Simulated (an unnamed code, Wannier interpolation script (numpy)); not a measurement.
## 1T CrF2 monolayer: intrinsic Hall effects

Aim: the intrinsic anomalous Hall and Nernst conductivities of 1T CrF2 monolayer, and how far they are converged.

Calculated with the unnamed code; PBE, plane waves, spinors with spin–orbit coupling; Wannier interpolation.

Report form: the programs' logs are mostly left out.

## 1. The starting structure

The cell holds 3 atoms: 1 Cr and 2 F. Cell: a = 2.689 Å, b = 2.689 Å, c = 15.260 Å, α = 90.0°, β = 90.0°, γ = 120.0°. own sheet built from covalent radii, 13 A of vacuum; start for a relaxation. Vacuum lies along c.

 

## 2. Coarse relaxation

The built sheet is only a guess, so atoms and in-plane cell are relaxed first, cheaply: no spin–orbit coupling and a coarse mesh. The height of the cell is held.

File input.yaml:

```yaml
crystal:
  lattice:
    - [2.68912, 0.0, 0.0]
    - [-1.34456, 2.328846, 0.0]
    - [0.0, 0.0, 15.26]
  atoms:
    - { symbol: Cr, position: [0.0, 0.0, 0.5], spin: 3.0 }
    - { symbol: F, position: [0.33333333, 0.66666667, 0.57411117] }
    - { symbol: F, position: [0.66666667, 0.33333333, 0.42588883] }
magnetization:
  spin_polarized: true
kpoints:
  mp_grid: { grid: [7, 7, 1] }
scf:
  occupations: { method: fermi_dirac, width: 0.05 }
  max_iter: 100
hamiltonian:
  xc: pbe
relax:
  adjacent_minimum: "off"
  f_tol: 0.05
  max_steps: 40
  cell: { fix: [c, alpha, beta] }
```

Started as:

```
$ dft run input.yaml --threads 4 --pin off --max-ram 10240MiB --backend cpu --events-out ev --progress --plain --runs-dir out
```

It took 14 s on 4 threads of Arm Neoverse V2, shared host; peak memory 0.43 GiB.

Step by step:

| step | energy less that of the first step (eV) | largest force component (eV/Å) | pressure (GPa) | volume (Å³) |
| --- | --- | --- | --- | --- |
| 1 | 0.0000 | 2.4852 | 11.12 | 95.57 |
| 2 | -0.3952 | 1.1852 | 5.26 | 101.47 |
| 3 | -0.5414 | 0.1996 | 0.82 | 108.01 |
| 4 | -0.6237 | 0.5605 | 5.16 | 110.44 |
| 5 | -0.8544 | 0.1398 | 0.10 | 120.69 |
| 6 | -0.8652 | 0.1513 | -0.89 | 123.88 |
| 7 | -0.8674 | 0.0684 | -0.69 | 124.08 |
| 8 | -0.8680 | 0.0009 | -0.48 | 124.09 |
| 9* | -1.1901 | 0.0200 | 2.97 | 124.09 |
| 10 | -1.3984 | 0.0398 | 1.73 | 134.81 |
| 11 | -1.4351 | 0.0841 | -0.27 | 146.09 |
| 12 | -1.4455 | 0.0012 | 0.00 | 143.85 |
| 13 | -1.4448 | 0.0011 | -0.07 | 144.14 |
| 14* | -1.5261 | 0.0030 | 0.58 | 144.14 |
| 15 | -1.5338 | 0.0072 | 0.20 | 147.21 |
| 16 | -1.5333 | 0.0042 | 0.01 | 148.78 |
| 17* | -1.5397 | 0.0048 | 0.03 | 148.78 |
| 18 | -1.5394 | 0.0001 | 0.00 | 149.13 |
| 19* | -1.5397 | 0.0001 | 0.00 | 149.13 |

Relaxation steps marked * repeat the geometry before them on a plane-wave basis chosen anew for their cell, so energy and pressure can jump there.

Forces are held to the 12 operations that the run works with; a distortion that breaks them can't arise in this run.

| cell as run | before | after | change |
| --- | --- | --- | --- |
| a (Å) | 2.689 | 3.359 | +24.9 % |
| b (Å) | 2.689 | 3.359 | +24.9 % |

The atoms that moved most (Å, along periodic axes as changes of fractional coordinates times the final cell, across vacuum about the mean position):

| atom | dx | dy | dz | length |
| --- | --- | --- | --- | --- |
| F2 | 0.000 | 0.000 | -0.256 | 0.256 |
| F3 | 0.000 | 0.000 | 0.256 | 0.256 |

Final coordinates:

```
Cr F
1.0
     3.35927    0.00000    0.00000
    -1.67963    2.90921    0.00000
     0.00000    0.00000   15.26000
Cr F
1 2
Direct
  0.00000 0.00000 0.50000
  0.33333 0.66667 0.55735
  0.66667 0.33333 0.44265
```

## 3. Relaxation

A finer mesh and a tighter force limit carry the relaxation on; a new start also renews the basis for the changed cell.

input.yaml, the sections that differ from step 2:

```yaml
crystal:
  lattice:
    - [3.3592683134, 0.0, 0.0]
    - [-1.6796341567, 2.9092116976, 0.0]
    - [0.0, 0.0, 15.26]
  atoms:
    - { symbol: Cr, position: [0.0, 0.0, 0.5], spin: 3.0 }
    - { symbol: F, position: [0.3333333333, 0.6666666667, 0.5573484173] }
    - { symbol: F, position: [0.6666666667, 0.3333333333, 0.4426515827] }
kpoints:
  mp_grid: { grid: [8, 8, 1] }
relax:
  adjacent_minimum: "off"
  f_tol: 0.01
  max_steps: 60
  cell: { fix: [c, alpha, beta] }
# magnetization, scf, hamiltonian: as in step 2
```

The job ended after 1.8 s (4 threads; peak memory 0.42 GiB).

Little changed from the start: no atom moved by 0.005 Å and no cell edge by 0.1 %.

The relaxations use PAW potentials, the runs below norm-conserving ones.

## 4. SCF on spinors

Without spin–orbit coupling the anomalous Hall conductivity of a collinear magnet vanishes, so the run uses two-component states. It also sets the energy scale for the windows of the Wannier step. With the coupling on, the direction of the moments lowers the symmetry and decides which components may be finite. A path through the zone is solved too, as a test for the model.

Starting order: parallel moments, majority spin along (0.00, 0.00, 1.00).

File input.yaml:

```yaml
crystal:
  lattice:
    - [3.3592683134, 0.0, 0.0]
    - [-1.6796341567, 2.9092116976, 0.0]
    - [0.0, 0.0, 15.26]
  atoms:
    - { symbol: Cr, position: [0.0, 0.0, 0.5], spin: 3.0, spin_axis: [0.0, 0.0, 1.0] }
    - { symbol: F, position: [0.3333333333, 0.6666666667, 0.5573484173] }
    - { symbol: F, position: [0.6666666667, 0.3333333333, 0.4426515827] }
kpoints:
  mp_grid: { grid: [7, 7, 1] }
  band_path:
    path:
      - [0.0, 0.0, 0.0]
      - [0.5, 0.0, 0.0]
      - [0.3333333333, 0.3333333333, 0.0]
      - [0.0, 0.0, 0.0]
    npoints: 15
scf:
  occupations: { method: fermi_dirac, width: 0.05 }
  n_extra_bands: 10
  max_iter: 120
hamiltonian:
  xc: pbe
  pseudopotentials: { kind: nc_fr }
magnetization:
  noncollinear: true
  spin_orbit: true
basis:
  ecutwfc: 1020.0
output:
  write_bands: true
  eigenvalues: true
checkpoint:
  write: ck
```

Run time: 39 s. Hardware: 4 threads; peak memory 1.6 GiB; 2.6 min of CPU time.

This step gave:

```
Fermi energy  : -0.7986 eV
magnetization : 3.999 μB
```

Spin moment about the atom, smooth weight 0.5 Å wide by atom:

| atom | x (μB) | y (μB) | z (μB) | size |
| --- | --- | --- | --- | --- |
| Cr1 | 0.00 | 0.00 | 3.40 | 3.40 |
| F2 | 0.00 | 0.00 | 0.33 | 0.33 |
| F3 | 0.00 | 0.00 | 0.33 | 0.33 |

The run ends ferromagnetic, in the typed pattern.

The cutoff lies under the one recommended for these potentials, to save time; total energies need not be converged at it.

## 5. Topological invariants

The run restarts from the converged density, follows the filled states over planes of the zone, and reads parities where the symmetry of the state allows it.

input.yaml, the sections that differ from step 4:

```yaml
kpoints:
  mp_grid: { grid: [7, 7, 1] }
checkpoint:
  read: ck
output:
  topological_invariants: true
# crystal, scf, hamiltonian, magnetization, basis: as in step 4
```

It took 39 s on 4 threads; peak memory 1.6 GiB; 2.5 min of CPU time.

Planes of the zone:

| normal | place | result |
| --- | --- | --- |
| b3 | centre | bands touch or are unresolved |

The lowest 28 bands and the next ones touch, or come too close for this mesh to tell, so no index of the whole zone is read.

## 6. Wannier functions

Hall sums need up to millions of k-points, far too many to solve directly. Wannier functions carry the Hamiltonian from a coarse mesh to any point. States in the frozen window are kept exactly on the mesh, and the wide outer window gives the s and p orbitals states to project on.

Trial orbitals: Cr 4s, Cr 3d, F 2s and F 2p (28 spinor functions). The windows are counted from the Fermi energy of the run before: outer to 12.3 eV above it, frozen to 2.9 eV.

input.yaml, the sections that differ from step 5:

```yaml
checkpoint:
  read: ck
  post_process_only: true
output:
  wannier:
    kmesh: [5, 5, 1]
    projections:
      - { species: Cr, l: s, shell: 4 }
      - { species: Cr, l: d, shell: 3 }
      - { species: F, l: s, shell: 2 }
      - { species: F, l: p, shell: 2 }
    seedname: w
    disentanglement:
      window: [-26.44, 11.46]
      frozen_window: [-26.44, 2.05]
      conv_tol: 1.0e-07
      mix: 1.0
    minimise: true
    conv_tol: 1.0e-05
    max_iter: 1500
    write_tb: true
    ahc: { kmesh: [15, 15, 1], sigma_tolerance_s_per_cm: 25.0 }
# crystal, kpoints, scf, hamiltonian, magnetization, basis: as in step 5
```

Wall time 36 s (4 threads); peak memory 1.4 GiB; 2.3 min of CPU time.

Read from the output:

* gauge-invariant spread: 17.75 Å²
* total spread: 19.72 Å²
* line searches of the spread: 45
* subspace iterations: 19
* mean miss of frozen states between mesh points: 0.001645 eV

w.ahc.toml

```text
mesh = [15, 15, 1]
sigma_tolerance_s_per_cm = 25.0
# the errors of sigma are of its sum over the zone: they say nothing of the Wannier model that is summed
dis_n_iter = 19
dis_converged = true
minimise_n_iter = 45
minimise_converged = true
minimise_end = "settled"
b_vectors_match_mmn = true
fermi_source = "both-meshes"

[[fermi]]
fermi_ev = -0.8026
sigma_source = "wannier-interpolation"
sigma_s_per_cm = [-0.0003, 0.0095, 9.0005]

[fermi.scan]
fermi_ev = -0.8026
bz_sum = "stratified"
sigma_s_per_cm = [-0.0003, 0.0095, 9.0005]
sigma_error_s_per_cm = [0.0149, 0.0122, 0.1902]
stratified_sigma_s_per_cm = [-0.0003, 0.0095, 9.0005]
stratified_standard_error_s_per_cm = [0.0149, 0.0122, 0.1902]
near_crossing_error_s_per_cm = 0.1728
filled_states_min_max = [19, 21]
cells_refined = 0

[fermi.scan.terms_ang2]
omega_bar = [-0.0000, -0.0000, 0.0062]
d_a = [0.0000, -0.0000, -0.0028]
d_d = [0.0000, 0.0000, -0.0585]
```

The run warns that some states missed the solver's threshold; the test on the path below shows whether that reached the model.

## 7. Sums over the zone

The Berry curvature peaks sharply where spin–orbit coupling splits states near the Fermi energy, so the sum is repeated on finer meshes, and a temperature smooths the occupation step.

A script picks the subspace from the projections, lowers the spread by a short descent, and takes spin and orbital operators from the orthonormalised projections. Pairs of states closer than 0.02 eV are damped in the spin and orbital sums (the key broadening serves the optics alone). Meshes are rounded to multiples of the Wannier mesh, and the results are averaged over the point group, which imposes its zeros and equalities. The tops of the windows are set anew from the energies on the Wannier mesh. The cell holds 15.3 Å along the normal, vacuum included. Logs give S/cm of that cell; tables and results give the sheet's conductance, and components with a current or field along the normal have no meaning. The axis is that of the majority spin, which the programs print as a positive magnetization.

File berry.in:

```
seed = w
model = projections
fermi_energy = -0.79856
temperature = 100
threads = 4
electrons = 20
moments = 0.000 -0.000 3.401  0.000 -0.000 0.327  0.000 -0.000 0.327
meshes = 55 55 1  120 120 1  180 180 1
reduce_mesh = true
outer_window = -26.44 10.82
frozen_window = -26.44 2.20
subspace_iterations = 15
spread_steps = 150
start = atomic
broadening = 0.05
plane = -0.5 -0.5 -0.0  1 0 0  0 1 0
plane_points = 61
node_window = 0.2
node_mesh = 14
tight_binding_limit = true
bands_file = bands.tsv
path = 0 0 0  0.5 0 0  0.33333333 0.33333333 0  0 0 0
check_window = 1.5
```

Started as:

```
$ python berry.py berry.in
```

The job ended after 9.7 s (4 threads; peak memory 0.15 GiB; 21 s of CPU time).

The model follows the run's bands within 1.5 eV of the Fermi energy to 3.4 meV r.m.s. and 22 meV at worst, inside the 50 and 400 meV that were set as limits.

Wannier model against the run's bands. The electronic bands at the labelled points (eV, zero at the Fermi level of the self-consistent run; # counts the bands kept):

| point | #4 | #5 | #6 | #7 | #8 | #9 | #10 | #11 |
| --- | --- | --- | --- | --- | --- | --- | --- | --- |
| Γ | -1.77 | -1.76 | -1.24 | 0.43 | 0.46 | 1.46 | 1.67 | 2.27 |
| 0.53 of the way | -1.64 | -1.54 | -1.41 | -0.21 | 0.30 | 2.12 | 2.35 | 2.58 |
| M | -1.65 | -1.57 | -1.46 | -0.45 | 0.24 | 2.11 | 2.30 | 2.73 |
| 0.47 of the way | -1.68 | -1.49 | -1.45 | -0.40 | 0.07 | 2.22 | 2.31 | 2.66 |
| K | -1.73 | -1.44 | -1.42 | -0.24 | -0.23 | 2.23 | 2.46 | 2.50 |
| 0.47 of the way | -1.55 | -1.53 | -1.47 | -0.22 | 0.13 | 2.23 | 2.31 | 2.59 |
| Γ | -1.77 | -1.76 | -1.24 | 0.43 | 0.46 | 1.46 | 1.67 | 2.27 |

The same for DFT:

| point | #4 | #5 | #6 | #7 | #8 | #9 | #10 | #11 |
| --- | --- | --- | --- | --- | --- | --- | --- | --- |
| Γ | -1.77 | -1.76 | -1.24 | 0.43 | 0.46 | 1.46 | 1.67 | 2.27 |
| M | -1.65 | -1.57 | -1.46 | -0.45 | 0.25 | 2.11 | 2.31 | 2.73 |
| K | -1.73 | -1.44 | -1.41 | -0.23 | -0.22 | 2.23 | 2.46 | 2.50 |
| Γ | -1.77 | -1.76 | -1.24 | 0.43 | 0.46 | 1.46 | 1.67 | 2.27 |

On the meshes from coarse to fine the Hall conductance at 100 K reads 0.037, 0.037 and 0.037 e²/h. The value is small.

On the meshes from coarse to fine the spin Hall component z:xy at 100 K reads -0.020, -0.020 and -0.020 (hbar/e) e²/h. The value is small.

T = 100 K, mesh [180, 180, 1]. Table of anomalous Hall conductivity, xy by shift of the Fermi energy, zero at the neutral filling:

| shift of the Fermi energy (eV) | anomalous Hall conductivity, xy (e²/h) |
| --- | --- |
| -1.50 | 0.199 |
| -1.40 | 0.017 |
| -1.30 | 0.001 |
| -1.20 | 0 |
| -1.10 | 0 |
| -1.00 | 0 |
| -0.90 | 0 |
| -0.80 | 0 |
| -0.65 | 0 |
| -0.55 | 0 |
| -0.45 | 0 |
| -0.35 | -0.004 |
| -0.25 | -0.392 |
| -0.15 | -0.02 |
| -0.05 | 0.026 |
| 0.00 | 0.037 |
| 0.05 | 0.047 |
| 0.15 | 0.071 |
| 0.25 | 0.114 |
| 0.35 | 0.239 |
| 0.45 | 0.153 |
| 0.55 | 0 |
| 0.65 | 0 |
| 0.80 | 0 |
| 0.90 | 0 |
| 1.00 | 0 |
| 1.10 | 0 |
| 1.20 | 0 |
| 1.30 | 0 |
| 1.40 | 0 |
| 1.50 | 0 |

Bands and moments of 0 K. The anomalous Nernst conductivity, xy by T:

| T (K) | anomalous Nernst conductivity, xy (nA/K) |
| --- | --- |
| 50 | -0.009 |
| 100 | -0.02 |
| 150 | -0.029 |
| 200 | -0.041 |
| 300 | -0.07 |
| 400 | -0.119 |
| 500 | -0.182 |

T = 100 K, mesh [180, 180, 1]. Spin Hall conductivity, z:xy against shift of the Fermi energy, zero at the neutral filling:

shift of the Fermi energy (eV), spin Hall conductivity, z:xy ((hbar/e) e²/h) and a bar from the least value:
```
    -1.50     -0.070 #######
    -1.35     -0.002 ##################
    -1.20     -0.001 ##################
    -1.05     -0.001 ##################
    -0.95     -0.001 ##################
    -0.80     -0.001 ##################
    -0.65     -0.001 ##################
    -0.50     -0.001 ##################
    -0.35      0.001 ##################
    -0.20      0.074 ##############################
    -0.05     -0.015 ################
     0.00     -0.020 ###############
     0.05     -0.025 ##############
     0.20     -0.045 ###########
     0.35     -0.115 
     0.50     -0.001 ##################
     0.65      0.000 ##################
     0.80      0.000 ##################
     0.95      0.000 ##################
     1.05      0.000 ##################
     1.20      0.000 ##################
     1.35      0.000 ##################
     1.50      0.000 ##################
```

Sign(Ω) log10(1 + |Ω|/Å²), Ω along z of the filled states over k along [1.0, 0.0, 0.0] and k along [0.0, 1.0, 0.0].

Ten even steps from '0' (-0.169) to '9' (0.018), each cell a mean:
```
999999988999999999999999999999
999998877788899999999999999999
999988876667888999999999999999
998888775446778888999999999999
988887765323567788889999999999
977777664201135667777899999999
976555443479875444555689999999
987643206999999861124678999999
988765209999999999503578899999
998876527999999999942577889999
999887653899999999995467889999
999988764599999999998356788999
999988775249999999999725678899
999998875305999999999902567889
999999876421168999999602346789
999999986555444578974344555679
999999998777766531102466777779
999999999988887765323567788889
999999999999888877644577888899
999999999999999888766678889999
999999999999999998887778899999
999999999999999999999889999999
```
Columns: k along [1.0, 0.0, 0.0] from -0.5 to 0.5; rows upwards: k along [0.0, 1.0, 0.0] from -0.5 to 0.5.

## 8. A second gauge

The Hall conductivity doesn't hang on the choice of functions if both span the same states, so a second set is a check.

File berry.in:

```
seed = w
model = tb_file
fermi_energy = -0.79856
temperature = 100
threads = 4
electrons = 20
moments = 0.000 -0.000 3.401  0.000 -0.000 0.327  0.000 -0.000 0.327
meshes = 55 55 1  120 120 1
all_quantities = false
reduce_mesh = true
bands_file = bands.tsv
path = 0 0 0  0.5 0 0  0.33333333 0.33333333 0  0 0 0
check_window = 1.5
```

Started as:

```
$ python berry.py berry.in
```

Wall time 1.4 s (4 threads); peak memory 0.1 GiB; 3.6 s of CPU time.

This step gave:

```
miss along the path near the Fermi energy, r.m.s. : 0.003080 eV
total spread                                      : 19.72 Å²
```

On the same mesh the Hall value goes from 0.0370 to 0.0364 e²/h; both are small. The Nernst value goes from -0.019 to -0.019 nA/K.

## 9. Results

```yaml
state: ferromagnetic
anomalous_hall_conductivity_at_100_k_sigma_xy: 0.037 e²/h
anomalous_nernst_conductivity_at_100_k_alpha_xy: -0.019 nA/K
spin_hall_conductivity_z_xy_spin_current_field_at_100_k: -0.02 (hbar/e) e²/h
wannier_functions: 28, miss along the path 3.4 meV r.m.s. near the Fermi energy
```

In words: At 100 K the intrinsic Hall conductivity of the sheet is 0.037 e²/h. The spin Hall conductivity z:xy is -0.02 (hbar/e) e²/h. A shift of the Fermi energy by ±0.1 eV moves the largest component between 0.01 and 0.058 e²/h, so doping, disorder or another functional can change it much. The curvature on the map reaches about 0.62 Å². In the results only the spin Hall component with the spin along the moments is given; where spin–orbit splittings are small, it also hangs on the damping of close pairs (0.02 eV here). Only the intrinsic part is computed; wherever there are carriers, scattering adds side-jump and skew parts of either sign. The typed magnetic state was kept; it was not shown to be the lowest, and a real sample may order otherwise. Without a Hubbard U, semilocal functionals describe the d shells of such compounds poorly.

[Logs and program files are shortened in this print: banners, set-up blocks, solver, clock and traceback lines can be left out without a mark of their own.]

[Logs are printed without paths, hosts, clocks, repeated set-up lines and the standing remarks that a program may print on its own settings, such as how far it seeks lower states.]

[Hosts, paths, dates, database ids (printed as entryN), source tags and the programs' standing remarks are cut or masked in the printed files.]

[Where a cell is said to come from a database of computed structures, the database is the Materials Project.]

[Lattice constants of own cells that a recipe calls measured were typed without a cited source.]
